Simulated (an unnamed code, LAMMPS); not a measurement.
# Glassy 63GeO2-37SiO2 (mol %) (105 atoms): from LDA to hybrid functionals, part 3 of 3

Wanted: a ladder of functionals for glassy 63GeO2-37SiO2 (mol %) (105 atoms) at one geometry.

unnamed code; Kohn-Sham DFT, PBE, PAW (set soft_2), plane waves.

The cell: 22 Ge, 13 Si and 70 O. The quench rate of 25 K/ps is many orders above laboratory rates. The network of bonds at the start is that of the classical potential that made the cell. Only the Γ point is sampled, in a cell whose shortest periodic width is 12 Å.

So far. Step 7 (Functional PBEsol): Forces differ from the reference by 94 meV/Å r.m.s., 12 % of their size; the pressure by -2.9 GPa and the gap by -0.023 eV. Step 8 (A run with a doubtful setting): The fault in the input: an unknown accuracy word (support_functions.accuracy = "normal"). The fix is to type low, medium or high.

## Step 11: The reference in detail

With the settings judged, the reference run is read for its physics.

Neighbours are counted within 2.23 Å (O-Ge), 2.02 Å (O-Si).

Length of the force by element and coordination:

```tsv
element	coordination	atoms	mean length of the force (eV/Å)	spread	least	most
Ge	all	22	1.33	0.534	0.345	2.14
Ge	4	21	1.33	0.546	0.345	2.14
Ge	5	1	1.22	0	1.22	1.22
O	all	70	1.26	0.390	0.560	2.44
Si	all	13	1.66	0.637	0.489	2.54
Si	3	1	1.37	0	1.37	1.37
Si	4	12	1.69	0.657	0.489	2.54
```

Löwdin charges by element and coordination (they lack the spilled electrons, 0.055 e an atom on average):

```tsv
element	coordination	atoms	mean charge (e)	spread	least	most
Ge	all	22	1.68	0.0223	1.61	1.71
Ge	4	21	1.68	0.0171	1.64	1.71
Ge	5	1	1.61	0	1.61	1.61
O	all	70	-0.778	0.0184	-0.827	-0.733
Si	all	13	1.80	0.0282	1.77	1.89
Si	3	1	1.89	0	1.89	1.89
Si	4	12	1.79	0.0111	1.77	1.81
```

States in the cell by windows of 1 eV, zero at the Fermi level; the larger projections on atomic orbitals stand beside the total:

```tsv
from (eV)	to (eV)	total	O p	Ge p	Ge s
-14	-12	0.0	0.0	0.0	0.0
-12	-11	2.0	1.3	0.1	0.3
-11	-10	12.7	7.7	0.2	3.0
-10	-9	13.5	8.4	0.4	2.6
-9	-8	17.7	11.5	1.0	2.3
-8	-7	20.5	14.2	1.8	1.6
-7	-6	38.1	28.7	4.8	0.3
-6	-5	39.3	30.2	6.2	0.1
-5	-4	14.4	12.2	0.7	0.0
-4	-3	70.9	62.1	2.8	0.2
-3	-2	87.7	82.1	1.9	0.1
-2	-1	85.6	82.6	1.0	0.1
-1	0	17.0	16.5	0.2	0.0
0	1	0.6	0.5	0.0	0.0
1	2	2.0	0.2	0.1	0.4
2	3	2.4	0.3	0.2	1.0
3	4	7.8	1.3	0.9	3.3
4	5	16.3	2.8	2.4	5.5
```

The curve was stored every 0.10 eV, coarse against its broadening of 0.08 eV, so these counts are rough.

With fixed occupations the program's Fermi level is the highest filled level; weight inside the gap is the broadening of levels at its edges.

Between -26 and -14 eV lie 360 more states.

The levels nearest the highest filled one (over half full), pooled over k-points and spins:

```tsv
level less the highest filled one (eV)	occupation
-0.736	2
-0.603	2
-0.550	2
-0.537	2
-0.329	2
0	2
1.69	0
2.42	0
3.08	0
3.38	0
3.61	0
3.92	0
```

Valence density in the ab plane at fractional z = 0.358, with atoms of Ge and Si and O within 0.2 Å of it. It is the smooth field of the valence electrons, not physical close to the nuclei.

Ten steps, logarithmic in the rise over the least value, from '0' (0 e/Å³) to '9' (28 e/Å³), each cell a mean:
```
0000000000001377511000111100000000
0000011111222499622221111000000000
0000255424564345334542111111000000
0001489734664211134542112454200000
0001267422332100012221013666310000
0001232100000000000000012454310000
0013443100000000000000001234421000
0012442100000000000000001159952100
0001111000000000000000112248852110
0000000000000000000000123222211000
0010000000000000000000122110000000
0122100000111100000000000000000000
1233210011110111000000000000000000
0122112333210123320000000000000000
0111023565321246642000000000000000
1221123565311246642110000000000000
4543111222100012222222110000000012
5663100000000000011234321000000113
4442000000000000000134431000011112
2210000000000000000012210000111101
0000000000000000000000000000011111
0000000000000000000000000000000000
0000000000000000000000011100000000
0000000000000111100000112100000000
```
Columns run along a (12.0 Å), rows up along b (12.0 Å). Atoms in or near the plane, at fractional coordinates: Ge at (0.82, 0.66), Ge at (0.44, 0.94), Ge at (0.18, 0.84), Si at (0.94, 0.19), Si at (0.35, 0.45), Si at (0.11, 0.38), O at (0.46, 0.37), O at (0.24, 0.37), O at (0.77, 0.80), O at (0.32, 0.86).

Electrostatic potential energy in the ab plane at fractional z = 0.358, with atoms of Ge and Si and O within 0.2 Å of it. With pseudopotentials it is smooth inside the atoms' cores, unlike the true potential.

Ten even steps from '0' (-41 eV) to '9' (9 eV), each cell a mean:
```
9999999999987311258999988999999999
9999877789876200147888877899999999
9997522365113532463247756789999999
9986200144003877873248766435999999
9997421258779999999899986101699999
9998756689999999999999998423789999
9998447999999999999999999753357999
9998668999999999999999998620025899
9999999999999999999999998631126899
9999999999999999999999987765468999
9999999999998999999999999998899999
9999999998755689999999999999999999
9877889987300058999999999999999999
9752257766200046799999999999999999
8510015101543430158888999999999999
8620035213788851157667899999999999
5235678889999998775446899999998888
1016899999999999986554589999987666
3358999999999999998863479999873001
4789999999999999999998899999861000
6899999999999999999999999999875213
8899999999999999999999999999988777
9999999999999998999999999999999988
9999999999998765689999999999999999
```
Columns run along a (12.0 Å; values clipped at the 3rd and 97th percentile), rows up along b (12.0 Å). Atoms in or near the plane, at fractional coordinates: Ge at (0.82, 0.66), Ge at (0.44, 0.94), Ge at (0.18, 0.84), Si at (0.94, 0.19), Si at (0.35, 0.45), Si at (0.11, 0.38), O at (0.46, 0.37), O at (0.24, 0.37), O at (0.77, 0.80), O at (0.32, 0.86).

Mean Löwdin charges: Ge +1.68, O -0.78, Si +1.80 e (they miss 0.74 % of the electrons, so they add up to more than the cell's charge). The largest share in the top eV of filled states is O p (98 % of the projected weight), and in the lowest eV of empty states Ge s (32 % of the projected weight).

## Step 12: Local order

Bonds and neighbours are counted at the geometry of the runs.

Density 2.97 g/cm³, 16.44 Å³ an atom.

Pair distribution functions g(r), in bins of 0.2 Å:

```tsv
r (Å)	total	O-O	O-Ge	O-Si	Ge-Ge	Ge-Si	Si-Si
1.50	0.81	0.00	0.00	4.93	0.00	0.00	0.00
1.70	5.20	0.00	12.71	9.95	0.00	0.00	0.00
1.90	0.15	0.00	0.52	0.00	0.00	0.00	0.00
2.10	0.00	0.00	0.00	0.00	0.00	0.00	0.00
2.30	0.00	0.00	0.00	0.00	0.00	0.00	0.00
2.50	0.59	1.32	0.00	0.00	0.00	0.00	0.00
2.70	1.92	4.32	0.00	0.00	0.00	0.00	0.00
2.90	0.84	1.90	0.00	0.00	0.00	0.00	0.00
3.10	0.42	0.44	0.00	0.00	0.00	2.48	5.92
3.30	0.80	0.36	0.16	0.35	5.65	5.37	0.78
3.50	0.57	0.53	0.47	0.86	1.19	0.20	0.00
3.70	0.95	0.86	1.23	1.38	0.00	0.00	0.00
3.90	1.05	0.63	1.90	1.42	0.00	0.16	0.00
4.10	1.07	0.59	1.80	1.80	0.00	0.00	0.95
4.30	1.17	0.74	1.61	1.67	1.21	0.91	1.31
4.50	1.25	1.05	1.64	1.34	1.54	0.82	0.00
4.70	0.99	0.96	1.09	0.78	0.52	1.41	2.23
4.90	0.93	1.02	0.77	0.54	1.87	1.50	0.67
5.10	1.21	1.71	0.63	0.87	1.42	1.20	0.63
5.30	1.10	1.54	0.57	0.61	1.71	1.46	0.59
5.50	1.07	1.27	0.83	0.77	1.88	1.20	0.27
5.70	0.89	0.82	0.93	0.98	0.53	1.04	1.76
5.90	0.94	0.87	0.96	1.05	0.49	1.25	1.65
```

Bonds by pair of elements; cutoffs follow the first minimum of g(r), held within bounds set by covalent radii, and pairs that aren't listed don't count as bonded:

```tsv
pair A-B	cutoff (Å)	bonds	mean length (Å)	spread (Å)	shortest (Å)	B about A	A about B
O-Ge	2.23	89	1.73	0.033	1.68	1.27	4.04
O-Si	2.02	51	1.61	0.03	1.51	0.729	3.92
```

How many atoms have how many bonded neighbours:

```tsv
element	mean	2	3	4	5
Ge	4.04	0	0	21	1
O	2	70	0	0	0
Si	3.92	0	1	12	0
```

Oxygen atoms by the number of network formers (Si, P, Ge, B, Al, As, Ga) bound to them:

```tsv
network formers bound to O	O atoms	per cent
0	0	0
1	0	0
2	70	100
```

Network units: each former by its oxygen neighbours and how many of them bridge to another former:

```tsv
former	O neighbours	bridging O	atoms
Si	3	3	1
Si	4	4	12
Ge	4	4	21
Ge	5	5	1
```

Rings of the network by King's shortest-path rule, up to 12 atoms, one path for each pair of neighbours; H, halogens, alkali and alkaline-earth atoms are left out, and the last column divides by all other atoms, bonded or not:

```tsv
ring size (atoms)	rings	per network atom
8	9	0.086
10	11	0.105
12	22	0.21
```

For some of the pairs, g(r) has its first main peak near 2.7 Å (O-O), 1.7 Å (O-Ge), 1.6 Å (O-Si), 3.3 Å (Ge-Ge), 3.2 Å (Ge-Si) and 3.1 Å (Si-Si). With the cutoffs above, 95 % of Ge atoms have 4, all O atoms have 2 and 92 % of Si atoms have 4 bonded neighbours. 100 % of the oxygens bridge two formers (Si and Ge) and 0 % are non-bridging. The commonest Ge unit has 4 oxygens, 4 of them shared with other formers (21 of 22 atoms). Rings of 12 atoms are the most common (52 % of those counted); sizes run from 8 to 12, where the search stops.

Local excerpt of 13 atoms (numbers count through the whole input) about Si23, whose charge lies farthest from its element's mean; x, y, z are measured from there.

```tsv
atom	x	y	z	distance (Å)	bonds	Löwdin charge (e)	Fx	Fy	Fz (eV/Å)
Si23	0.00	0.00	0.00	0.00	3	1.89	-0.37	0.13	1.31
O86	-1.07	-0.09	-1.07	1.51	2	-0.74	0.10	0.37	-2.41
O40	1.20	0.94	-0.09	1.52	2	-0.75	1.74	0.44	-1.00
O43	-0.42	-0.50	1.39	1.54	2	-0.75	0.05	-1.48	0.69
Si35	2.02	2.31	0.32	3.08	4	1.80	0.94	1.92	1.38
Ge4	-2.72	-0.50	-1.44	3.12	4	1.70	-1.73	-1.14	0.36
Ge15	-0.92	-0.34	3.07	3.22	4	1.71	-1.22	0.84	1.33
O100	1.29	-1.11	-2.81	3.29	2	-0.78	-0.97	-0.10	1.43
O70	-2.77	-2.08	-0.73	3.54	2	-0.79	0.74	0.76	0.64
O93	1.62	2.65	1.83	3.60	2	-0.80	-1.08	-0.46	-0.64
O50	-3.61	0.53	-0.39	3.67	2	-0.77	0.11	0.25	-0.73
O42	-1.28	1.33	3.19	3.68	2	-0.78	1.65	-0.17	-0.12
O49	-0.17	1.44	-3.47	3.76	2	-0.77	-0.69	-0.83	1.36
```

The column of bonds counts only the pairs O-Ge within 2.23 Å, O-Si within 2.02 Å; other neighbours, such as metal atoms beside each other in a compound, aren't counted, and periodic images can show an atom twice.

## Step 13: Summary of results

| Property | Result |
| --- | --- |
| free energy per atom | -1357.1294 eV/atom |
| pressure | 4.24 GPa |
| r.m.s. force component | 0.8129 eV/Å |
| gap (highest filled to lowest empty level) | 1.695 eV |
| wall time of the 5 DFT runs | 16 min |

In order of size, the gap is 1.60 eV (LDA), 1.67 eV (PBEsol), 1.69 eV (PBE), 2.30 eV (r2SCAN) and 3.42 eV (HSE06). Among the changes of functional, dispersion, potentials or spin set against this reference, functional LDA moves the forces most, by 195 meV/Å r.m.s. (24 %). The gap changes by +1.72 eV with HSE06.

The highest filled and lowest empty levels differ by 1.69 eV (at Γ alone); a semilocal functional tends to put such gaps too low. In a disordered cell it changes from sample to sample, and tail or defect levels can set it. With the cutoffs above, 95 % of Ge atoms have 4, all O atoms have 2 and 92 % of Si atoms have 4 bonded neighbours. 100 % of the oxygens bridge two formers (Si and Ge) and 0 % are non-bridging.

What to keep in mind: The geometry was minimised with a classical potential after classical dynamics and isn't relaxed at this level: its force components are 0.81 eV/Å r.m.s. The pressure of 4.2 GPa belongs to a cell and atoms that aren't relaxed at this level.

Wall times in the study that this comes from, which may hold more runs than are used here (Si13Ge22O70, 105 atoms), on shared hosts:

| program | run | level | k-mesh | cutoff | hardware | wall time |
| --- | --- | --- | --- | --- | --- | --- |
| unnamed code | SCF and DOS | PBE | 1×1×1 | 420 eV | 4 threads of Intel Xeon Platinum 8259CL at 2.50GHz (Skylake/Cascade Lake) | 45 s |
| unnamed code | SCF and DOS | HSE06 | 1×1×1 | 420 eV | 4 threads of Intel Xeon Platinum 8259CL at 2.50GHz (Skylake/Cascade Lake) | 12 min |
| unnamed code | SCF and DOS | r2SCAN | 1×1×1 | 500 eV | 4 threads of Intel Xeon Platinum 8259CL at 2.50GHz (Skylake/Cascade Lake) | 89 s |
| unnamed code | SCF and DOS | LDA | 1×1×1 | 420 eV | 4 threads of Intel Xeon Platinum 8259CL at 2.50GHz (Skylake/Cascade Lake) | 39 s |
| unnamed code | SCF and DOS | PBEsol | 1×1×1 | 420 eV | 4 threads of Intel Xeon Platinum 8259CL at 2.50GHz (Skylake/Cascade Lake) | 36 s |

[Logs are printed without paths, hosts, clocks, repeated set-up lines and the standing remarks that a program may print on its own settings, such as how far it seeks lower states.]

[Hosts, paths, dates, database ids (printed as entryN), source tags and the programs' standing remarks are cut or masked in the printed files.]
